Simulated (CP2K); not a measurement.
# NEXAFS of cyclobutanone from linear-response TDDFT, part 2 of 3

Where do the core excitations of cyclobutanone lie (C K edge), and which settings decide that?

CP2K 2026.2; core excitations of cyclobutanone by linear-response TDDFT with core-valence separation.

So far. Step 2 (Geometry): The optimisation converged. Bond lengths (Å): O1–C2 1.213, C2–C3 1.538, C2–C5 1.538, C3–C4 1.561, C4–C5 1.561, C–H 1.095 to 1.099.

**4. GW2X correction, C K edge**

Level of this step: core excitations by linear-response TDDFT with core-valence separation, all-electron GAPW, PBEh(45%), GW2X correction of the core level (CP2K).

Changed: GW2X switched on. The orbitals of the earlier run with this functional and basis are copied in, so most of the SCF is skipped.

run.inp reads:

```
&GLOBAL
  PROJECT mol
  RUN_TYPE ENERGY
  PRINT_LEVEL LOW
  PREFERRED_DIAG_LIBRARY SCALAPACK
&END GLOBAL
&FORCE_EVAL
  &DFT
    BASIS_SET_FILE_NAME EMSL_BASIS_SETS
    POTENTIAL_FILE_NAME POTENTIAL
    AUTO_BASIS RI_XAS MEDIUM
    CHARGE 0
    &MGRID
      CUTOFF 300
      REL_CUTOFF 50
      NGRIDS 5
    &END MGRID
    &QS
      METHOD GAPW
    &END QS
    &POISSON
      PERIODIC NONE
      PSOLVER WAVELET
    &END POISSON
    &SCF
      SCF_GUESS RESTART
      EPS_SCF 1.0E-07
      MAX_SCF 60
    &END SCF
    &XC
      &XC_FUNCTIONAL
        &HYB_GGA_XC_PBEH
          _BETA 0.45
        &END HYB_GGA_XC_PBEH
      &END XC_FUNCTIONAL
      &HF
        FRACTION 0.45
        &MEMORY
          MAX_MEMORY 6000
        &END MEMORY
      &END HF
    &END XC
    &XAS_TDP
      &DONOR_STATES
        DEFINE_EXCITED BY_INDEX
        ATOM_LIST 2 3 4
        STATE_TYPES 1s 1s 1s
        N_SEARCH 5
        LOCALIZE
      &END DONOR_STATES
      TAMM_DANCOFF T
      N_EXCITED 30
      GRID C 150 200
      &KERNEL
        RI_REGION 3
        &XC_FUNCTIONAL
          &HYB_GGA_XC_PBEH
            _BETA 0.45
          &END HYB_GGA_XC_PBEH
        &END XC_FUNCTIONAL
        &EXACT_EXCHANGE
          FRACTION 0.45
        &END EXACT_EXCHANGE
      &END KERNEL
      &GW2X
      &END GW2X
    &END XAS_TDP
    &LOCALIZE
    &END LOCALIZE
  &END DFT
  &SUBSYS
    &CELL
      ABC 13 13 13
      PERIODIC NONE
    &END CELL
    &TOPOLOGY
      &CENTER_COORDINATES
      &END CENTER_COORDINATES
    &END TOPOLOGY
    &COORD
      O     2.270691   -0.362258   -0.587488
      C     1.116872   -0.165043   -0.267961
      C     0.092434    0.930765   -0.606524
      C    -0.974531    0.112468    0.185684
      C     0.106624   -0.934057    0.599981
      H     0.356684    1.904824   -0.170569
      H    -0.081773    1.075102   -1.681426
      H    -1.439217    0.649108    1.019595
      H    -1.766574   -0.302381   -0.447270
      H     0.378017   -0.933657    1.665225
      H    -0.059225   -1.974871    0.290753
    &END COORD
    &KIND O
      BASIS_SET aug-cc-pVDZ
      POTENTIAL ALL
    &END KIND
    &KIND C
      BASIS_SET aug-cc-pVDZ
      POTENTIAL ALL
    &END KIND
    &KIND H
      BASIS_SET aug-cc-pVDZ
      POTENTIAL ALL
    &END KIND
  &END SUBSYS
&END FORCE_EVAL
```

On the command line:

```bash
> OMP_NUM_THREADS=4 cp2k.psmp -i run.inp -o run.out
```

Numbers of over 12 decimals in the logs are rounded to 6 here.

Log:

```text
 [... SCF ...]
 Total energy:                                              -231.011645
 [...]
  # Start of calculations for donor state of type 1s for atom   3 of kind C
    The following localized MO(s) have been associated with the donor state(s)
    based on the overlap with the components of a minimal STO basis:
                                             Spin   MO index     overlap(sum)
                                                1          5          0.99103
    The next best overlap for spin 1 is 0.00000 for MO with index    1
    Mulliken population analysis retricted to the associated MO(s) yields:
                                                  Spin  MO index     charge
                                                     1         5      0.991
    - GW2X correction for donor MO with spin  1 and MO index    5:
                             iteration                convergence (eV)
                                     1                       11.621157
                                     2                        1.477427
                                     3                        0.011351
                                     4                        0.000001
      Final GW2X shift for this donor MO (eV):   5.984884
    Calculations done:
    First singlet XAS excitation energy (eV):                288.749717
    Ionization potentials for XPS (GW2X):                    292.259448
  # Start of calculations for donor state of type 1s for atom   4 of kind C
    The following localized MO(s) have been associated with the donor state(s)
    based on the overlap with the components of a minimal STO basis:
                                             Spin   MO index     overlap(sum)
                                                1          3          0.99197
    The next best overlap for spin 1 is 0.00000 for MO with index    1
    Mulliken population analysis retricted to the associated MO(s) yields:
                                                  Spin  MO index     charge
                                                     1         3      0.992
    - GW2X correction for donor MO with spin  1 and MO index    3:
                             iteration                convergence (eV)
[...]
Final GW2X shift for this donor MO (eV):   5.951895
    Calculations done:
    First singlet XAS excitation energy (eV):                289.440487
    Ionization potentials for XPS (GW2X):                    292.269351
  # Computing the RI 3-center Exchange integrals for batch    2(/   2) of 1 atoms of kind: C
  # Start of calculations for donor state of type 1s for atom   2 of kind C
    The following localized MO(s) have been associated with the donor state(s)
    based on the overlap with the components of a minimal STO basis:
                                             Spin   MO index     overlap(sum)
                                                1          2          0.99520
    The next best overlap for spin 1 is 0.00000 for MO with index    1
    Mulliken population analysis retricted to the associated MO(s) yields:
                                                  Spin  MO index     charge
                                                     1         2      0.995
    - GW2X correction for donor MO with spin  1 and MO index    2:
                             iteration                convergence (eV)
[...]
2                        1.361510
                                     3                        0.009454
      Final GW2X shift for this donor MO (eV):   6.457611
    Calculations done:
    First singlet XAS excitation energy (eV):                288.246775
    Ionization potentials for XPS (GW2X):                    295.066183
  !===========================================================================!
  !     End of TDDFPT driven X-rays absorption spectroscopy calculations      !
  !===========================================================================!
 ENERGY| Total FORCE_EVAL ( QS ) energy [hartree]           -229.812657
```

Elapsed: 20 s, on 4 threads of Arm Neoverse V1, shared host; peak memory 1.9 GiB; 57 s of CPU time.

The closing ENERGY line (-229.813 Ha) differs from the SCF total energy (-231.012 Ha); it is printed after the GW2X step and isn't used here.

Against PBEh(45%) in aug-cc-pVDZ, the leading lines move by +6.46 eV (C2, to 288.25), +5.98 eV (C3, to 290.09) and +5.95 eV (C4, to 290.01).

| atom | GW2X shift (eV) | core ionisation energy (eV) | leading line (eV) | term value (eV) |
| --- | --- | --- | --- | --- |
| C2 | 6.46 | 295.07 | 288.25 | 6.82 |
| C3 | 5.98 | 292.26 | 290.09 | 2.17 |
| C4 | 5.95 | 292.27 | 290.01 | 2.26 |

**5. Another functional, C K edge**

Changed: functional from PBEh(45%) to PBEh(60%).

run.inp reads:

```
&GLOBAL
  PROJECT mol
  RUN_TYPE ENERGY
  PRINT_LEVEL LOW
  PREFERRED_DIAG_LIBRARY SCALAPACK
&END GLOBAL
&FORCE_EVAL
  &DFT
    BASIS_SET_FILE_NAME EMSL_BASIS_SETS
    POTENTIAL_FILE_NAME POTENTIAL
    AUTO_BASIS RI_XAS MEDIUM
    CHARGE 0
    &MGRID
      CUTOFF 300
      REL_CUTOFF 50
      NGRIDS 5
    &END MGRID
    &QS
      METHOD GAPW
    &END QS
    &POISSON
      PERIODIC NONE
      PSOLVER WAVELET
    &END POISSON
    &SCF
      SCF_GUESS ATOMIC
      EPS_SCF 1.0E-07
      MAX_SCF 60
    &END SCF
    &XC
      &XC_FUNCTIONAL
        &HYB_GGA_XC_PBEH
          _BETA 0.60
        &END HYB_GGA_XC_PBEH
      &END XC_FUNCTIONAL
      &HF
        FRACTION 0.6
        &MEMORY
          MAX_MEMORY 6000
        &END MEMORY
      &END HF
    &END XC
    &XAS_TDP
      &DONOR_STATES
        DEFINE_EXCITED BY_INDEX
        ATOM_LIST 2 3 4
        STATE_TYPES 1s 1s 1s
        N_SEARCH 5
        LOCALIZE
      &END DONOR_STATES
      TAMM_DANCOFF T
      N_EXCITED 30
      GRID C 150 200
      &KERNEL
        RI_REGION 3
        &XC_FUNCTIONAL
          &HYB_GGA_XC_PBEH
            _BETA 0.60
          &END HYB_GGA_XC_PBEH
        &END XC_FUNCTIONAL
        &EXACT_EXCHANGE
          FRACTION 0.6
        &END EXACT_EXCHANGE
      &END KERNEL
    &END XAS_TDP
    &LOCALIZE
    &END LOCALIZE
  &END DFT
  &SUBSYS
    &CELL
      ABC 13 13 13
      PERIODIC NONE
    &END CELL
    &TOPOLOGY
      &CENTER_COORDINATES
      &END CENTER_COORDINATES
    &END TOPOLOGY
    &COORD
      O     2.270691   -0.362258   -0.587488
      C     1.116872   -0.165043   -0.267961
      C     0.092434    0.930765   -0.606524
      C    -0.974531    0.112468    0.185684
      C     0.106624   -0.934057    0.599981
      H     0.356684    1.904824   -0.170569
      H    -0.081773    1.075102   -1.681426
      H    -1.439217    0.649108    1.019595
      H    -1.766574   -0.302381   -0.447270
      H     0.378017   -0.933657    1.665225
      H    -0.059225   -1.974871    0.290753
    &END COORD
    &KIND O
      BASIS_SET aug-cc-pVDZ
      POTENTIAL ALL
    &END KIND
    &KIND C
      BASIS_SET aug-cc-pVDZ
      POTENTIAL ALL
    &END KIND
    &KIND H
      BASIS_SET aug-cc-pVDZ
      POTENTIAL ALL
    &END KIND
  &END SUBSYS
&END FORCE_EVAL
```

Log:

```text
 [... SCF ...]
 Total energy:                                              -231.029171
 [...]
  # Start of calculations for donor state of type 1s for atom   3 of kind C
    The following localized MO(s) have been associated with the donor state(s)
    based on the overlap with the components of a minimal STO basis:
                                             Spin   MO index     overlap(sum)
                                                1          5          0.99218
[...]
Mulliken population analysis retricted to the associated MO(s) yields:
                                                  Spin  MO index     charge
                                                     1         2      0.996
    Calculations done:
    First singlet XAS excitation energy (eV):                285.406235
  !===========================================================================!
  !     End of TDDFPT driven X-rays absorption spectroscopy calculations      !
  !===========================================================================!
 ENERGY| Total FORCE_EVAL ( QS ) energy [hartree]           -231.029171
```

Elapsed: 52 s, on 4 threads; peak memory 1.9 GiB.

Against PBEh(45%) in aug-cc-pVDZ, the leading line moves by +3.62 eV, to 285.41 eV; the strength of C2's goes from 0.0697 to 0.0782. For C3 and C4 the rule picks another line of the list in the two runs, so no shift is given. The next line of C2 over the strength cut lies 7.08 eV higher, against 5.69.

**6. Another basis, C K edge**

Changed: basis from aug-cc-pVDZ to aug-pc-1.

run.inp reads:

```
&GLOBAL
  PROJECT mol
  RUN_TYPE ENERGY
  PRINT_LEVEL LOW
  PREFERRED_DIAG_LIBRARY SCALAPACK
&END GLOBAL
&FORCE_EVAL
  &DFT
    BASIS_SET_FILE_NAME EMSL_BASIS_SETS
    POTENTIAL_FILE_NAME POTENTIAL
    AUTO_BASIS RI_XAS MEDIUM
    CHARGE 0
    &MGRID
      CUTOFF 300
      REL_CUTOFF 50
      NGRIDS 5
    &END MGRID
    &QS
      METHOD GAPW
    &END QS
    &POISSON
      PERIODIC NONE
      PSOLVER WAVELET
    &END POISSON
    &SCF
      SCF_GUESS ATOMIC
      EPS_SCF 1.0E-07
      MAX_SCF 60
    &END SCF
    &XC
      &XC_FUNCTIONAL
        &HYB_GGA_XC_PBEH
          _BETA 0.45
        &END HYB_GGA_XC_PBEH
      &END XC_FUNCTIONAL
      &HF
        FRACTION 0.45
        &MEMORY
          MAX_MEMORY 6000
        &END MEMORY
      &END HF
    &END XC
    &XAS_TDP
      &DONOR_STATES
        DEFINE_EXCITED BY_INDEX
        ATOM_LIST 2 3 4
        STATE_TYPES 1s 1s 1s
        N_SEARCH 5
        LOCALIZE
      &END DONOR_STATES
      TAMM_DANCOFF T
      N_EXCITED 30
      GRID C 150 200
      &KERNEL
        RI_REGION 3
        &XC_FUNCTIONAL
          &HYB_GGA_XC_PBEH
            _BETA 0.45
          &END HYB_GGA_XC_PBEH
        &END XC_FUNCTIONAL
        &EXACT_EXCHANGE
          FRACTION 0.45
        &END EXACT_EXCHANGE
      &END KERNEL
    &END XAS_TDP
    &LOCALIZE
    &END LOCALIZE
  &END DFT
  &SUBSYS
    &CELL
      ABC 13 13 13
      PERIODIC NONE
    &END CELL
    &TOPOLOGY
      &CENTER_COORDINATES
      &END CENTER_COORDINATES
    &END TOPOLOGY
    &COORD
      O     2.270691   -0.362258   -0.587488
      C     1.116872   -0.165043   -0.267961
      C     0.092434    0.930765   -0.606524
      C    -0.974531    0.112468    0.185684
      C     0.106624   -0.934057    0.599981
      H     0.356684    1.904824   -0.170569
      H    -0.081773    1.075102   -1.681426
      H    -1.439217    0.649108    1.019595
      H    -1.766574   -0.302381   -0.447270
      H     0.378017   -0.933657    1.665225
      H    -0.059225   -1.974871    0.290753
    &END COORD
    &KIND O
      BASIS_SET aug-pc-1
      POTENTIAL ALL
    &END KIND
    &KIND C
      BASIS_SET aug-pc-1
      POTENTIAL ALL
    &END KIND
    &KIND H
      BASIS_SET aug-pc-1
      POTENTIAL ALL
    &END KIND
  &END SUBSYS
&END FORCE_EVAL
```

Log:

```text
 [... SCF ...]
 Total energy:                                              -230.946018
 [...]
  # Start of calculations for donor state of type 1s for atom   3 of kind C
    The following localized MO(s) have been associated with the donor state(s)
    based on the overlap with the components of a minimal STO basis:
                                             Spin   MO index     overlap(sum)
                                                1          5          0.99500
[...]
Mulliken population analysis retricted to the associated MO(s) yields:
                                                  Spin  MO index     charge
                                                     1         2      0.995
    Calculations done:
    First singlet XAS excitation energy (eV):                281.531775
  !===========================================================================!
  !     End of TDDFPT driven X-rays absorption spectroscopy calculations      !
  !===========================================================================!
 ENERGY| Total FORCE_EVAL ( QS ) energy [hartree]           -230.946018
```

Wall time 52 s (4 threads); peak memory 1.9 GiB; 2.4 min of CPU time.

Against PBEh(45%) in aug-cc-pVDZ, the leading lines move by -0.26 eV (C2, to 281.53), -0.29 eV (C3, to 283.82) and -0.26 eV (C4, to 283.80); the strength of C2's goes from 0.0697 to 0.0733.

| atom | energy (eV) | states | strength, one atom |
| --- | --- | --- | --- |
| C2 (bonded to 2 C and O) | 281.53 | 1 | 0.0733 |
|  | 287.21 | 1 | 0.0045 |
|  | 287.34 | 1 | 0.0051 |
|  | 288.12 | 1 | 0.0024 |
| C3 (bonded to 2 C and 2 H), 2 alike | 283.82 | 1 | 0.0079 |
|  | 284.43 | 1 | 0.0173 |
|  | 284.61 | 1 | 0.0172 |
|  | 285.53 | 1 | 0.0151 |
| C4 (bonded to 2 C and 2 H) | 283.26 | 1 | 0.0039 |
|  | 283.80 | 1 | 0.0076 |
|  | 284.62 | 1 | 0.0155 |
|  | 284.76 | 2 | 0.0112 |

[end of part 2 of 3]

[Banner, clock and machine lines of the logs are left out without a mark of their own.]

[Logs are printed without paths, hosts, clocks, repeated set-up lines and the standing remarks that a program may print on its own settings, such as how far it seeks lower states.]

[Hosts, paths, dates, database ids (printed as entryN), source tags and the programs' standing remarks are cut or masked in the printed files.]
